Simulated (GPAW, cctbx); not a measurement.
# Reading charge transfer from structure factors

ScCd2Si2, I4/mmm (no. 139), a = 4.0564 Å, b = 4.0564 Å, c = 12.1949 Å, α = 90.00°, β = 90.00°, γ = 90.00°.

```
atom  mult.    x  y       z
 Cd1      4  1/2  0     1/4
 Sc1      2    0  0       0
 Si1      4    0  0  0.4060
```

The start was made by putting kin elements into a known structure type; the compound need not exist, or be stable, in this form.

Absolute values of the static structure factors of the conventional cell from DFT (PBE, GPAW) against free spherical atoms, in electrons:

```csv
hkl,d (Å),free atoms,crystal
002,6.098,125.73,125.07
101,3.849,2.98,3.47
004,3.049,166.87,166.32
103,2.871,39.94,39.86
110,2.868,89.16,88.81
112,2.595,202.88,202.43
105,2.090,63.47,63.20
114,2.089,143.93,143.43
006,2.033,149.87,149.23
200,2.028,207.84,207.13
```

**Question.** Which way does charge move, and which reflections show it best?

Project each element's phase sum on the total phase. At low angle |F| should rise if density moves to atoms that scatter in phase and fall if it moves to atoms that scatter against it.

| hkl | Cd in phase | Sc in phase | Si in phase | change (e) | (%) |
| --- | --- | --- | --- | --- | --- |
| 002 | +4.0 | -2.0 | -1.5 | -0.66 | -0.5 |
| 101 | 0.0 | -2.0 | +3.3 | +0.49 | +16.4 |
| 004 | +4.0 | +2.0 | -2.8 | -0.56 | -0.3 |
| 103 | 0.0 | +2.0 | +0.8 | -0.08 | -0.2 |
| 110 | +4.0 | -2.0 | -4.0 | -0.35 | -0.4 |
| 112 | +4.0 | +2.0 | +1.5 | -0.46 | -0.2 |
| 105 | 0.0 | +2.0 | +3.9 | -0.27 | -0.4 |
| 114 | +4.0 | -2.0 | +2.8 | -0.51 | -0.4 |

Low-angle reflections that set elements apart and change by more than 0.05 e: 002, 101, 004, 103, 110, 105 and 114. The real-space density gives Voronoi charges Cd +0.16, Sc +0.19, Si -0.25 e. The signs that these charges predict hold for 002, 101, 004, 103 and 110 and fail for 105 and 114, so the simple rule can't give the direction here. The reflections see the density near the nuclei and the atoms' change of size and shape; Voronoi cells count what crosses the midplanes.

What the underlying runs cost (ScCd2Si2), on shared hosts:

| program | run | level | atoms | k-mesh | cutoff | hardware | wall time |
| --- | --- | --- | --- | --- | --- | --- | --- |
| GPAW | relaxation | PBE | 5 | 5×5×5 | 570 eV | 4 MPI ranks of Intel Xeon Platinum 8488C (Sapphire Rapids) | 3.3 min |
| GPAW | SCF and density | PBE | 5 | 6×6×6 | 450 eV | 4 MPI ranks of Intel Xeon Platinum 8488C (Sapphire Rapids) | 29 s |
| cctbx | structure factors | – | – | – | – | 1 thread of Intel Xeon Platinum 8488C (Sapphire Rapids) | 0.9 s |

Each time is that of one step. Some steps read the files of earlier runs, which need not all be listed here.

[Outputs are excerpts: Python notices, other lines and further rows are left out; steps that failed or that the build refused (PBEsol, TPSS) are not shown.]

[Logs are printed without paths, hosts, clocks, repeated set-up lines and the standing remarks that a program may print on its own settings, such as how far it seeks lower states.]
